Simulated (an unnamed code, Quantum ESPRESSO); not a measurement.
# Work function of Ir(100), 5 layers, one monolayer of C on top sites, part 4 of 6

How much energy does it take to lift an electron out of Ir(100), 5 layers, one monolayer of C on top sites, and how far do the settings matter?

Quantum ESPRESSO 7.5; plane-wave DFT, PBE, GBRV ultrasoft pseudopotentials; geometry and cross-check by the unnamed code with PAW datasets.

So far. Step 8 (Self-consistent run: open boundaries by the effective …): The upper level is 6.899 eV against 6.895 eV from the periodic run.

### Step 9. Ground state: PW91, GBRV ultrasoft

Next, another level on the same atoms.

Level of this step: plane-wave DFT, PW91, GBRV ultrasoft pseudopotentials made under PBE (Quantum ESPRESSO 7.5). input_dft overrides the functional of the files.

Input file gbrv-pw91.in:

```
&control
  prefix = 'gbrv-pw91'
  outdir = './out'
  pseudo_dir = './pseudo'
  calculation = 'scf'
  tprnfor = .true.
/
&system
  ibrav = 0
  nat = 6
  ntyp = 2
  ecutwfc = 40
  ecutrho = 200
  input_dft = 'pw91'
  occupations = 'smearing'
  smearing = 'mv'
  degauss = 0.02
  assume_isolated = 'esm'
  esm_bc = 'bc1'
/
&electrons
  conv_thr = 1e-07
  mixing_beta = 0.4
  electron_maxstep = 120
  mixing_mode = 'local-TF'
/
ATOMIC_SPECIES
  Ir  192.2170  ir_pbe_v1.2.uspp.F.UPF
  C   12.0110  c_pbe_v1.2.uspp.F.UPF
CELL_PARAMETERS angstrom
  2.71529003980000 0.00000000000000 0.00000000000000
  0.00000000000000 2.71529003980000 0.00000000000000
  0.00000000000000 0.00000000000000 26.68000000000000
ATOMIC_POSITIONS crystal
  Ir  0.000000000000 0.000000000000 -0.179224483509
  Ir  0.500000000000 0.500000000000 -0.107260465509
  Ir  0.000000000000 0.000000000000 -0.035296447509
  Ir  0.500000000000 0.500000000000 0.037235272170
  Ir  0.000000000000 0.000000000000 0.114146027258
  C   -0.000000000000 0.000000000000 0.179224483509
K_POINTS automatic
  10 10 1 0 0 0
```

The run is started by

```bash
$ OMP_NUM_THREADS=1 mpirun -n 4 pw.x -nk 4 -in gbrv-pw91.in > gbrv-pw91.out
```

The log of the run:

```text
[banner, memory and clock lines left out]
Program PWSCF v.7.5 starts
[citation notice left out]

[...]
Message from routine setup:
[...]
bravais-lattice index     =            0
     lattice parameter (alat)  =       5.1312  a.u.
     unit-cell volume          =    1327.4399 (a.u.)^3
     number of atoms/cell      =            6
     number of atomic types    =            2
     number of electrons       =        79.00
     number of Kohn-Sham states=           48
     kinetic-energy cutoff     =      40.0000  Ry
     charge density cutoff     =     200.0000  Ry
     scf convergence threshold =      1.0E-07
     mixing beta               =       0.4000
     number of iterations used =            8  local-TF  mixing
     Exchange-correlation= PW91
                           (   1   4   2   2   0   0   0)

     Effective Screening Medium Method
     Boundary Conditions: Vacuum-Slab-Vacuum
     total charge in unit cell        =   0.0000
     grid points for fit at edges     =        4

[...]
PseudoPot. # 1 for Ir read from file:
     ./pseudo/ir_pbe_v1.2.uspp.F.UPF
     Pseudo is Ultrasoft + core correction, Zval = 15.0
     Generated by new atomic code, or converted to UPF format
     Using radial grid of  983 points,  7 beta functions with:
                l(1) =   0
                l(2) =   0
                l(3) =   1
                l(4) =   1
                l(5) =   1
                l(6) =   2
                l(7) =   2
     Q(r) pseudized with  8 coefficients,  rinner =    1.400   1.400   1.400
                                                       1.400   1.400

     PseudoPot. # 2 for C  read from file:
     ./pseudo/c_pbe_v1.2.uspp.F.UPF
     Pseudo is Ultrasoft + core correction, Zval =  4.0
     Generated by new atomic code, or converted to UPF format
     Using radial grid of  721 points,  4 beta functions with:
                l(1) =   0
                l(2) =   0
                l(3) =   1
                l(4) =   1
     Q(r) pseudized with  8 coefficients,  rinner =    1.100   1.100   1.100

     atomic species   valence    mass     pseudopotential
     Ir               15.00   192.21700     Ir( 1.00)
     C                 4.00    12.01100     C ( 1.00)

      8 Sym. Ops. (no inversion) found

[...]
number of k points=    21  Marzari-Vanderbilt smearing, width (Ry)=  0.0200
[...]
Dense  grid:    63583 G-vectors     FFT dimensions: (  24,  24, 240)

     Smooth grid:    45511 G-vectors     FFT dimensions: (  24,  24, 216)

     Initial potential from superposition of free atoms

     starting charge      76.4998, renormalised to      79.0000

     negative rho (up, down):  1.827E+00 0.000E+00
     Starting wfcs are   64 randomized atomic wfcs

     Self-consistent Calculation

     iteration #  1     ecut=    40.00 Ry     beta= 0.40
     Davidson diagonalization with overlap
     c_bands:  1 eigenvalues not converged
     ethr =  1.00E-02,  avg # of iterations =  6.6

     negative rho (up, down):  1.727E+00 0.000E+00

     total energy              =    -919.70440733 Ry
     estimated scf accuracy    <     275.98640054 Ry

     iteration #  2     ecut=    40.00 Ry     beta= 0.40
[...]
negative rho (up, down):  1.581E+00 0.000E+00

[...]
total energy              =    -920.42155635 Ry
     estimated scf accuracy    <      24.96501624 Ry

     iteration #  3     ecut=    40.00 Ry     beta= 0.40
[...]
negative rho (up, down):  1.541E+00 0.000E+00

[...]
total energy              =    -920.62649249 Ry
     estimated scf accuracy    <       1.44132162 Ry

     iteration #  4     ecut=    40.00 Ry     beta= 0.40
[...]
negative rho (up, down):  1.546E+00 0.000E+00

[...]
total energy              =    -921.05447185 Ry
     estimated scf accuracy    <       1.61441153 Ry

     iteration #  5     ecut=    40.00 Ry     beta= 0.40
[...]
negative rho (up, down):  1.581E+00 0.000E+00

[...]
total energy              =    -920.79956116 Ry
     estimated scf accuracy    <       1.05360017 Ry

     iteration #  6     ecut=    40.00 Ry     beta= 0.40
[...]
negative rho (up, down):  1.540E+00 0.000E+00

[...]
total energy              =    -920.77036700 Ry
     estimated scf accuracy    <       7.19070159 Ry

[...]
iteration # 27     ecut=    40.00 Ry     beta= 0.40
[...]
negative rho (up, down):  1.557E+00 0.000E+00

[...]
total energy              =    -921.01230104 Ry
     estimated scf accuracy    <       0.00000249 Ry

     iteration # 28     ecut=    40.00 Ry     beta= 0.40
[...]
c_bands:  1 eigenvalues not converged
[...]
negative rho (up, down):  1.557E+00 0.000E+00

[...]
total energy              =    -921.01228505 Ry
     estimated scf accuracy    <       0.00000051 Ry

     iteration # 29     ecut=    40.00 Ry     beta= 0.40
[...]
c_bands:  1 eigenvalues not converged
[...]
negative rho (up, down):  1.557E+00 0.000E+00

[...]
total energy              =    -921.01229674 Ry
     estimated scf accuracy    <       0.00000133 Ry

     iteration # 30     ecut=    40.00 Ry     beta= 0.40
[...]
c_bands:  1 eigenvalues not converged
[...]
negative rho (up, down):  1.557E+00 0.000E+00

[...]
End of self-consistent calculation

          k = 0.0000 0.0000 0.0000 (  5709 PWs)   bands (ev):

   -56.2021 -56.1353 -55.8303 -55.7830 -55.7830 -55.6377 -55.6377 -55.5274
   -55.4166 -55.4166 -55.3152 -55.3152 -54.9905 -54.9323 -54.9323 -17.9532
   -16.4593 -14.9106 -13.8049 -13.3828 -13.1598 -13.0758 -12.3598 -11.5939
   -10.7709 -10.2006  -9.8765  -9.7024  -9.7024  -9.0307  -9.0307  -8.5186
    -8.1033  -7.9997  -7.9997  -7.6468  -7.1486  -6.5357  -6.5166  -6.5166
    -6.1505  -6.0564  -5.5576  -5.2601  -5.2120  -5.2120  -4.7360  -2.1490

          k = 0.0000 0.1000 0.0000 (  5669 PWs)   bands (ev):

   -56.1909 -56.1317 -55.8843 -55.7753 -55.7699 -55.6892 -55.6364 -55.5291
   -55.4486 -55.4125 -55.3521 -55.3143 -54.9878 -54.9698 -54.9297 -17.8242
   -16.1936 -14.6912 -13.5929 -13.1678 -12.9549 -12.8583 -12.1743 -11.4449
   -10.6835 -10.0865  -9.9958  -9.8029  -9.6252  -9.3541  -9.0438  -8.8381
    -8.3658  -8.1869  -7.6549  -7.5421  -7.2186  -7.0511  -7.0394  -6.4819
    -6.3020  -5.9936  -5.8530  -5.4816  -5.0933  -5.0548  -3.2833  -2.4089

[...]
the Fermi energy is    -6.2620 ev

!    total energy              =    -921.01228792 Ry
     estimated scf accuracy    <       0.00000007 Ry
     smearing contrib. (-TS)   =       0.00030921 Ry
     internal energy E=F+TS    =    -921.01259714 Ry

     The total energy is F=E-TS. E is the sum of the following terms:
     one-electron contribution =   19371.83944705 Ry
     hartree contribution      =   -9699.57626393 Ry
     xc contribution           =    -256.23291165 Ry
     ewald contribution        =  -10337.04286862 Ry

     convergence has been achieved in  30 iterations

     negative rho (up, down):  1.557E+00 0.000E+00

     Forces acting on atoms (cartesian axes, Ry/au):

     atom    1 type  1   force =     0.00000000    0.00000000    0.01839010
     atom    2 type  1   force =     0.00000000    0.00000000   -0.03228549
     atom    3 type  1   force =     0.00000000    0.00000000    0.01093037
     atom    4 type  1   force =     0.00000000    0.00000000    0.00205171
     atom    5 type  1   force =     0.00000000    0.00000000   -0.00256947
     atom    6 type  2   force =     0.00000000    0.00000000    0.00382422

     Total force =     0.039057     Total SCF correction =     0.002746

[...]
```

Numbers from this step:

- free energy: -12531.0106 eV
- Fermi energy: -6.262 eV
- vacuum line at the lower end of the cell, over the Fermi level: 5.557 eV
- vacuum line at the upper end of the cell, over the Fermi level: 6.967 eV

The potential energy, planar mean oscillates, so the rows of the table below give means over windows of 1.94 Å about each position, cut where the curve ends. Its maxima inside the range that stand out by 2 % of the span (Å: eV): -3.8: -3.97, -1.9: -4.21, 0.0: -3.98, 2.0: -2.93, 4.1: -0.320. Its minima: -4.8: -22.3, -2.9: -22.9, -0.9: -22.9, 1.0: -22.7, 3.0: -22.6, 4.8: -7.95.

Electrostatic potential energy of an electron; zero at the Fermi level. Potential energy, planar mean against z; means over each step:

z (Å), potential energy, planar mean (eV) and a bar from the least value:
```
   -12.37        5.6 ############################
   -10.43        5.6 ############################
    -8.49        5.5 ############################
    -6.55        4.0 ##########################
    -4.61      -13.2 #
    -2.67      -14.0 
    -0.73      -14.0 
     1.21      -13.5 #
     3.15      -13.0 #
     5.09       -0.6 ###################
     7.03        6.9 ##############################
     8.97        7.0 ##############################
    10.91        7.0 ##############################
    12.85        7.0 ##############################
```

The upper face goes from 6.899 eV (PBE, GBRV) to 6.967 eV, a change of +0.068 eV.

### Step 10. Ground state: PBEsol, GBRV ultrasoft

Level of this step: plane-wave DFT, PBEsol, GBRV ultrasoft pseudopotentials (Quantum ESPRESSO 7.5).

gbrv-pbesol.in is the input of step 9 with these lines changed:

```diff
@@ -1,3 +1,3 @@
 &control
-  prefix = 'gbrv-pw91'
+  prefix = 'gbrv-pbesol'
   outdir = './out'
@@ -13,3 +13,2 @@
   ecutrho = 200
-  input_dft = 'pw91'
   occupations = 'smearing'
@@ -27,4 +26,4 @@
 ATOMIC_SPECIES
-  Ir  192.2170  ir_pbe_v1.2.uspp.F.UPF
-  C   12.0110  c_pbe_v1.2.uspp.F.UPF
+  Ir  192.2170  ir_pbesol_v1.2.uspp.F.UPF
+  C   12.0110  c_pbesol_v1.2.uspp.F.UPF
 CELL_PARAMETERS angstrom
```

The run is started by

```bash
$ OMP_NUM_THREADS=1 mpirun -n 4 pw.x -nk 4 -in gbrv-pbesol.in > gbrv-pbesol.out
```

The log of the run:

```text
[banner, memory and clock lines left out]
Program PWSCF v.7.5 starts
[citation notice left out]

[...]
Message from routine setup:
[...]
bravais-lattice index     =            0
     lattice parameter (alat)  =       5.1312  a.u.
     unit-cell volume          =    1327.4399 (a.u.)^3
     number of atoms/cell      =            6
     number of atomic types    =            2
     number of electrons       =        79.00
     number of Kohn-Sham states=           48
     kinetic-energy cutoff     =      40.0000  Ry
     charge density cutoff     =     200.0000  Ry
     scf convergence threshold =      1.0E-07
     mixing beta               =       0.4000
     number of iterations used =            8  local-TF  mixing
     Exchange-correlation= SLA  PW   PSX  PSC
                           (   1   4  10   8   0   0   0)

     Effective Screening Medium Method
     Boundary Conditions: Vacuum-Slab-Vacuum
     total charge in unit cell        =   0.0000
     grid points for fit at edges     =        4

[...]
PseudoPot. # 1 for Ir read from file:
     ./pseudo/ir_pbesol_v1.2.uspp.F.UPF
     Pseudo is Ultrasoft + core correction, Zval = 15.0
     Generated by new atomic code, or converted to UPF format
     Using radial grid of  983 points,  7 beta functions with:
                l(1) =   0
                l(2) =   0
                l(3) =   1
                l(4) =   1
                l(5) =   1
                l(6) =   2
                l(7) =   2
     Q(r) pseudized with  8 coefficients,  rinner =    1.400   1.400   1.400
                                                       1.400   1.400

     PseudoPot. # 2 for C  read from file:
     ./pseudo/c_pbesol_v1.2.uspp.F.UPF
     Pseudo is Ultrasoft + core correction, Zval =  4.0
     Generated by new atomic code, or converted to UPF format
     Using radial grid of  721 points,  4 beta functions with:
                l(1) =   0
                l(2) =   0
                l(3) =   1
                l(4) =   1
     Q(r) pseudized with  8 coefficients,  rinner =    1.100   1.100   1.100

     atomic species   valence    mass     pseudopotential
     Ir               15.00   192.21700     Ir( 1.00)
     C                 4.00    12.01100     C ( 1.00)

      8 Sym. Ops. (no inversion) found

[...]
number of k points=    21  Marzari-Vanderbilt smearing, width (Ry)=  0.0200
[...]
Dense  grid:    63583 G-vectors     FFT dimensions: (  24,  24, 240)

     Smooth grid:    45511 G-vectors     FFT dimensions: (  24,  24, 216)

     Initial potential from superposition of free atoms

     starting charge      76.4998, renormalised to      79.0000

     negative rho (up, down):  1.811E+00 0.000E+00
     Starting wfcs are   64 randomized atomic wfcs

     Self-consistent Calculation

     iteration #  1     ecut=    40.00 Ry     beta= 0.40
     Davidson diagonalization with overlap
     c_bands:  1 eigenvalues not converged
     ethr =  1.00E-02,  avg # of iterations =  7.5

     negative rho (up, down):  1.702E+00 0.000E+00

     total energy              =    -916.30167042 Ry
     estimated scf accuracy    <     281.27005584 Ry

     iteration #  2     ecut=    40.00 Ry     beta= 0.40
[...]
negative rho (up, down):  1.569E+00 0.000E+00

[...]
total energy              =    -919.05962060 Ry
     estimated scf accuracy    <       5.11285556 Ry

     iteration #  3     ecut=    40.00 Ry     beta= 0.40
[...]
negative rho (up, down):  1.468E+00 0.000E+00

[...]
total energy              =    -918.68106742 Ry
     estimated scf accuracy    <       2.04100101 Ry

     iteration #  4     ecut=    40.00 Ry     beta= 0.40
[...]
negative rho (up, down):  1.494E+00 0.000E+00

[...]
total energy              =    -919.30363647 Ry
     estimated scf accuracy    <       1.58437486 Ry

     iteration #  5     ecut=    40.00 Ry     beta= 0.40
[...]
negative rho (up, down):  1.536E+00 0.000E+00

[...]
total energy              =    -919.11496003 Ry
     estimated scf accuracy    <       0.82242130 Ry

     iteration #  6     ecut=    40.00 Ry     beta= 0.40
[...]
negative rho (up, down):  1.508E+00 0.000E+00

[...]
total energy              =    -919.21289092 Ry
     estimated scf accuracy    <       0.69117558 Ry

[...]
iteration # 35     ecut=    40.00 Ry     beta= 0.40
[...]
negative rho (up, down):  1.541E+00 0.000E+00

[...]
total energy              =    -919.35844076 Ry
     estimated scf accuracy    <       0.00000025 Ry

     iteration # 36     ecut=    40.00 Ry     beta= 0.40
[...]
negative rho (up, down):  1.541E+00 0.000E+00

[...]
total energy              =    -919.35844193 Ry
     estimated scf accuracy    <       0.00000030 Ry

     iteration # 37     ecut=    40.00 Ry     beta= 0.40
[...]
negative rho (up, down):  1.541E+00 0.000E+00

[...]
total energy              =    -919.35843141 Ry
     estimated scf accuracy    <       0.00000012 Ry

     iteration # 38     ecut=    40.00 Ry     beta= 0.40
[...]
negative rho (up, down):  1.541E+00 0.000E+00

[...]
End of self-consistent calculation

          k = 0.0000 0.0000 0.0000 (  5709 PWs)   bands (ev):

   -56.2351 -56.1688 -55.8649 -55.8163 -55.8163 -55.6710 -55.6710 -55.5620
   -55.4496 -55.4496 -55.3445 -55.3445 -55.0299 -54.9681 -54.9681 -17.9846
   -16.5668 -15.0106 -13.8832 -13.4624 -13.2179 -13.1529 -12.4144 -11.6442
   -10.8164 -10.2397  -9.9082  -9.7412  -9.7412  -9.0671  -9.0671  -8.5502
    -8.1543  -8.0352  -8.0352  -7.6703  -7.1638  -6.5479  -6.5477  -6.5477
    -6.2114  -6.0661  -5.5663  -5.2735  -5.2388  -5.2388  -4.8203  -2.1689

          k = 0.0000 0.1000 0.0000 (  5669 PWs)   bands (ev):

   -56.2237 -56.1654 -55.9184 -55.8086 -55.8037 -55.7228 -55.6697 -55.5633
   -55.4819 -55.4456 -55.3816 -55.3435 -55.0271 -55.0058 -54.9655 -17.8519
   -16.3023 -14.7916 -13.6704 -13.2472 -13.0148 -12.9332 -12.2304 -11.4966
   -10.7306 -10.1265 -10.0339  -9.8419  -9.6638  -9.3915  -9.0796  -8.8834
    -8.3994  -8.2208  -7.6788  -7.5797  -7.2362  -7.0814  -7.0767  -6.4956
    -6.3450  -6.0114  -5.8676  -5.4974  -5.1438  -5.0767  -3.3354  -2.4362

[...]
the Fermi energy is    -6.2891 ev

!    total energy              =    -919.35840701 Ry
     estimated scf accuracy    <       0.00000001 Ry
     smearing contrib. (-TS)   =       0.00036358 Ry
     internal energy E=F+TS    =    -919.35877059 Ry

     The total energy is F=E-TS. E is the sum of the following terms:
     one-electron contribution =   19370.99247675 Ry
     hartree contribution      =   -9699.37883624 Ry
     xc contribution           =    -253.92954248 Ry
     ewald contribution        =  -10337.04286862 Ry

     convergence has been achieved in  38 iterations

     negative rho (up, down):  1.541E+00 0.000E+00

     Forces acting on atoms (cartesian axes, Ry/au):

     atom    1 type  1   force =     0.00000000    0.00000000    0.04190982
     atom    2 type  1   force =     0.00000000    0.00000000   -0.03255100
     atom    3 type  1   force =     0.00000000    0.00000000    0.01080333
     atom    4 type  1   force =     0.00000000    0.00000000   -0.00121970
     atom    5 type  1   force =     0.00000000    0.00000000   -0.00880807
     atom    6 type  2   force =     0.00000000    0.00000000   -0.01003828

     Total force =     0.055790     Total SCF correction =     0.000663

[...]
```

Read from the output:

```
free energy                                                    : -12508.5084 eV
Fermi energy                                                   : -6.289 eV
vacuum line at the lower end of the cell, over the Fermi level : 5.642 eV
vacuum line at the upper end of the cell, over the Fermi level : 6.936 eV
```

The potential energy, planar mean oscillates, so the rows of the table below give means over windows of 1.94 Å about each position, cut where the curve ends. Its maxima inside the range that stand out by 2 % of the span (Å: eV): -3.8: -3.80, -1.9: -4.05, 0.0: -3.82, 2.0: -2.76, 4.1: -0.231. Its minima: -4.8: -22.2, -2.9: -22.8, -0.9: -22.8, 1.0: -22.6, 3.0: -22.5, 4.8: -7.97.

Electrostatic potential energy of an electron; zero at the Fermi level. Potential energy, planar mean against z; means over each step:

| z (Å) | potential energy, planar mean (eV) |
| --- | --- |
| -12.37 | 5.64 |
| -10.43 | 5.64 |
| -8.49 | 5.63 |
| -6.55 | 4.11 |
| -4.61 | -13.0 |
| -2.67 | -13.9 |
| -0.73 | -13.8 |
| 1.21 | -13.4 |
| 3.15 | -12.8 |
| 5.09 | -0.645 |
| 7.03 | 6.86 |
| 8.97 | 6.94 |
| 10.91 | 6.94 |
| 12.85 | 6.94 |

The upper face goes from 6.899 eV (PBE, GBRV) to 6.936 eV, a change of +0.038 eV.

[end of part 4 of 6]

[Logs are printed without paths, hosts, clocks, repeated set-up lines and the standing remarks that a program may print on its own settings, such as how far it seeks lower states.]

[Hosts, paths, dates, database ids (printed as entryN), source tags and the programs' standing remarks are cut or masked in the printed files.]

[Maps of the electrostatic potential energy from the unnamed code leave out the sawtooth potential of an applied field or a dipole correction, so their vacuum need not be flat; planar profiles and work functions include it.]
